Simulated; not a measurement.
# Ionisation potential and electron affinity of AsP (honeycomb bilayer)

How far do hybrids and GW move each band edge of AsP (honeycomb bilayer) on an absolute scale?

Program: an electronic-structure code. Level of theory: density functionals and G0W0, plane waves, PAW, Coulomb interaction cut off across the vacuum. Results are calculated unless marked as measured.

This is a report of a sequence of runs, with most program output left out.

### Step 1. Starting point

The cell holds 4 atoms: 2 P and 2 As. Cell: a = 3.440 Å, b = 3.440 Å, c = 34.200 Å, α = 90.0°, β = 90.0°, γ = 120.0°. Regions: layer 1 (PAs-hc), 2 atoms (1 P and 1 As); layer 2 (PAs-hc), 2 atoms (1 P and 1 As). Vacuum lies along c.

The structure was relaxed with PBE-D3(BJ). In the band run's own cell and settings the largest force is 0.11 eV/Å. The runs that relaxed it are not among those shown. The Coulomb interaction is cut off across the vacuum.

### Step 2. PBE, 6×6×1 mesh

The cheap functional maps the bands first; the places of the edges decide which points the dearer methods must see.

This step: DFT, PBE, plane waves, PAW; PAW set soft_1.

Input file input.yaml:

```yaml
crystal:
  lattice:
    - [3.4395743765, 0.0, 0.0]
    - [-1.7197871883, 2.9787587883, 0.0]
    - [0.0, 0.0, 34.2]
  atoms:
    - { symbol: P, position: [0.3333333333, 0.6666666667, 0.4578477812] }
    - { symbol: As, position: [0.6666666667, 0.3333333333, 0.4192466198] }
    - { symbol: P, position: [0.0, 0.0, 0.5807533802] }
    - { symbol: As, position: [0.6666666667, 0.3333333333, 0.5422745579] }
  periodic: [true, true, false]
kpoints:
  mp_grid: { grid: [6, 6, 1] }
  band_path:
    path:
      - [0, 0, 0]
      - [0.5, 0, 0]
      - [0.3333333333333, 0.3333333333333, 0]
      - [0, 0, 0]
    npoints: 10
hamiltonian:
  xc: pbe
  pseudopotentials: { kind: paw, paw: { folder: soft_1 } }
scf:
  occupations: { method: fermi_dirac, width: 0.02 }
  n_extra_bands: 5
output:
  eigenvalues: true
  forces: true
  stress: true
  write_density: true
  write_potential: true
  elf: true
  volumetric_format: npy
```

Launch:

```console
dft run input.yaml --threads 4 --pin off --max-ram 17510MiB --backend cpu --events-out ev --progress --plain --runs-dir out
```

It took 4.8 s on 4 threads of Arm Neoverse V1, shared host; peak memory 0.6 GiB; 18 s of CPU time.

Numbers from this step:

```
filled bands                    : 20
gap                             : 0.5464 eV
valence top at                  : k = (0.067, 0.067, 0.000)
conduction bottom at            : k = (0.350, 0.000, 0.000)
least direct gap                : 1.459 eV
cell height                     : 34.2 Å
thickness between outer atoms   : 5.524 Å
ionisation potential (top face) : 5.372 eV
electron affinity (top face)    : 4.825 eV
```

The gap is indirect, with the least direct gap 0.91 eV higher.

Planar mean of the electrostatic potential energy against height above the sheet's middle:

height above the sheet's middle (Å), planar mean of the electrostatic potential energy (eV) and a bar from the least value:
```
     -9.5       -0.5 ############################
     -9.0       -0.5 ############################
     -8.5       -0.5 ############################
     -8.0       -0.5 ############################
     -7.5       -0.5 ############################
     -7.0       -0.5 ############################
     -6.5       -0.5 ############################
     -6.0       -0.5 ############################
     -5.5       -0.5 ############################
     -5.0       -0.6 ############################
     -4.5       -0.9 ###########################
     -4.0       -2.0 #########################
     -3.5       -6.5 ################
     -3.0       -8.0 #############
     -2.5       -9.3 ##########
     -2.0      -13.6 ##
     -1.5      -14.5 
     -1.0      -10.4 ########
     -0.5       -3.2 #######################
      0.0       -1.5 ##########################
      0.5       -3.8 #####################
      1.0       -7.8 #############
      1.5       -7.6 ##############
      2.0      -11.5 ######
      2.5      -14.0 #
      3.0      -12.5 ####
      3.5       -4.9 ###################
      4.0       -0.8 ###########################
      4.5        0.2 #############################
      5.0        0.4 ##############################
      5.5        0.5 ##############################
      6.0        0.5 ##############################
      6.5        0.5 ##############################
      7.0        0.5 ##############################
      7.5        0.5 ##############################
      8.0        0.5 ##############################
      8.5        0.5 ##############################
      9.0        0.5 ##############################
      9.5        0.5 ##############################
```

### Step 3. HSE06, 6×6×1 mesh

HSE06 mixes in a quarter of exact exchange at short range. Exchange couples all pairs of k points, which makes a full band path dear, so levels are read on the mesh and at chosen points.

This step: DFT, HSE06, plane waves, PAW; PAW set soft_1.

Input file input.yaml:

```yaml
crystal:
  lattice:
    - [3.4395743765, 0.0, 0.0]
    - [-1.7197871883, 2.9787587883, 0.0]
    - [0.0, 0.0, 34.2]
  atoms:
    - { symbol: P, position: [0.3333333333, 0.6666666667, 0.4578477812] }
    - { symbol: As, position: [0.6666666667, 0.3333333333, 0.4192466198] }
    - { symbol: P, position: [0.0, 0.0, 0.5807533802] }
    - { symbol: As, position: [0.6666666667, 0.3333333333, 0.5422745579] }
  periodic: [true, true, false]
kpoints:
  mp_grid: { grid: [6, 6, 1] }
  band_path:
    path:
      - [0.0, 0.0, 0.0]
      - [0.5, 0.0, 0.0]
      - [0.3333333333, 0.3333333333, 0.0]
      - [0.0666666667, 0.0666666667, 0.0]
      - [0.35, 0.0, 0.0]
      - [0.25, 0.0, 0.0]
    npoints: 1
hamiltonian:
  xc: hse06
  pseudopotentials: { kind: paw, paw: { folder: soft_1 } }
scf:
  occupations: { method: fixed }
  n_extra_bands: 5
output:
  eigenvalues: true
```

Wall time 1.8 min (4 threads); peak memory 4.5 GiB.

Numbers from this step:

- gap: 1.113 eV
- valence top at: k = (0.067, 0.067, 0.000)
- conduction bottom at: k = (0.350, 0.000, 0.000)
- least direct gap: 2.102 eV
- cell height: 34.2 Å
- thickness between outer atoms: 5.524 Å
- ionisation potential (top face): 5.776 eV
- electron affinity (top face): 4.663 eV
- exact-exchange fraction: 0.25

The gap stands +0.57 eV against PBE.

### Step 4. G0W0@PBE, 228 bands, 6×6×1 mesh

Now the one-shot GW correction: screening in the RPA, then the self-energy of the levels asked for. This step takes PAW set soft_1 files.

This step: G0W0 on PBE, plane waves, PAW; PAW set soft_1.

Input file input.yaml:

```yaml
crystal:
  lattice:
    - [3.4395743765, 0.0, 0.0]
    - [-1.7197871883, 2.9787587883, 0.0]
    - [0.0, 0.0, 34.2]
  atoms:
    - { symbol: P, position: [0.3333333333, 0.6666666667, 0.4578477812] }
    - { symbol: As, position: [0.6666666667, 0.3333333333, 0.4192466198] }
    - { symbol: P, position: [0.0, 0.0, 0.5807533802] }
    - { symbol: As, position: [0.6666666667, 0.3333333333, 0.5422745579] }
  periodic: [true, true, false]
kpoints:
  mp_grid: { grid: [6, 6, 1] }
hamiltonian:
  xc: pbe
  pseudopotentials: { kind: paw, paw: { folder: soft_1 } }
scf:
  occupations: { method: fixed }
gw:
  n_empty_bands: 208
  ecut_chi: 41
  qp_bands: [v2, c2]
  qp_kpoints: band_edges
  screening: { model: contour_deformation }
```

The job ended after 70 s (4 threads; peak memory 2 GiB; 4.5 min of CPU time).

Numbers from this step:

```yaml
bands_summed: 228
plane_waves_in_the_screening_matrix: 197
g0w0_gap_on_the_mesh: 1.308 eV
k_of_the_valence_top: 0, 0.1667, 0
k_of_the_conduction_bottom: 0, 0.3333, 0
starting_gap_on_the_mesh: 0.6540 eV
least_direct_g0w0_gap_on_the_computed_points: 2.397 eV
```

The gap on the mesh goes from 0.65 eV to 1.31 eV, a correction of +0.65 eV. Between the two edge states, bare exchange in place of the xc potential would open the gap by 5.08 eV, and correlation takes back 4.43 eV. The start differs from the 0.55 eV found before because this mesh misses an edge.

### Step 5. G0W0@PBE, 536 bands, 6×6×1 mesh

Bands and screening cutoff are moved together, since each hides the error of the other.

Edit input.yaml of step 4 so:

```diff
@@ -18,5 +18,6 @@
   occupations: { method: fixed }
+  convergence: { dr2_threshold: 1.0e-10 }
 gw:
-  n_empty_bands: 208
-  ecut_chi: 41
+  n_empty_bands: 516
+  ecut_chi: 75.0
   qp_bands: [v2, c2]
```

Run time: 6.6 min. Hardware: 4 threads; peak memory 5.6 GiB.

This step gave:

| Quantity | Value |
| --- | --- |
| bands summed | 536 |
| plane waves in the screening matrix | 559 |
| G0W0 gap on the mesh | 1.420 eV |
| k of the valence top | 0, 0.1667, 0 |
| k of the conduction bottom | 0, 0.3333, 0 |
| starting gap on the mesh | 0.6541 eV |
| least direct G0W0 gap on the computed points | 2.485 eV |

Against the run with 6×6×1 mesh, 208 empty bands, screening to 41 eV, PAW set soft_1 files, the gap moves by +0.11 eV.

### Step 6. Edges on one scale

Energies in eV below the vacuum level of the top face. Times are wall times on 4 threads of Arm Neoverse V1, shared host, good to a factor of about two.

| level | mesh | ionisation potential | electron affinity | difference | time |
| --- | --- | --- | --- | --- | --- |
| PBE | 6×6×1 | 5.37 | 4.83 | 0.55 | 4.8 s |
| HSE06 | 6×6×1 | 5.78 | 4.66 | 1.11 | 1.8 min |
| G0W0@PBE, 228 bands | 6×6×1 | 5.57 | 4.26 | 1.31 | 70 s |
| G0W0@PBE, 536 bands | 6×6×1 | 5.88 | 4.46 | 1.42 | 6.6 min |

### Step 7. Outcome

```json
{
  "PBE": "IP 5.37 eV, EA 4.83 eV",
  "HSE06": "IP 5.78 eV, EA 4.66 eV",
  "G0W0@PBE, 536 bands (short of the band limit)": "IP 5.88 eV, EA 4.46 eV",
  "estimated G0W0 limit": "IP 6.11 eV, EA 4.61 eV",
  "known limits": "not at the basis limit; coarse mesh for a sheet; no spin-orbit coupling"
}
```

In words: From 228 to 536 bands the ionisation potential grows by +0.31 eV while the gap changes by +0.11 eV. A line in one over the bands estimates limits of 6.11 eV and 4.61 eV. The sheet has a dipole: the vacuum levels of its two faces differ (by 0.96 eV in one of the runs), so the bottom face's values shift. The 6×6×1 mesh misses a band edge: over a band path and the mesh of a run apart the PBE gap is 0.55 eV, so the G0W0 gap over the zone may lie about 0.11 eV below its value on the mesh. Absolute G0W0 levels, the valence edge above all, usually converge more slowly with bands than the gap, and all values hold for this one mesh. The mesh in the plane is coarse for a sheet; gap and any exciton binding can still move on denser ones. The many-body steps are scalar-relativistic: spin-orbit coupling is not in them.

[Paths, hosts, dates, memory and timing lines, banners, echoed tables and standing remarks are left out of the program output.]

[Logs are printed without paths, hosts, clocks, repeated set-up lines and the standing remarks that a program may print on its own settings, such as how far it seeks lower states.]

[Runs of the session that timed out or met a known fault of the program may be left out.]

[Cells called generated may have been cut or substituted from an entry of the Crystallography Open Database or the Materials Project.]

[Hosts, paths, dates, database ids (printed as entryN), source tags and the programs' standing remarks are cut or masked in the printed files.]
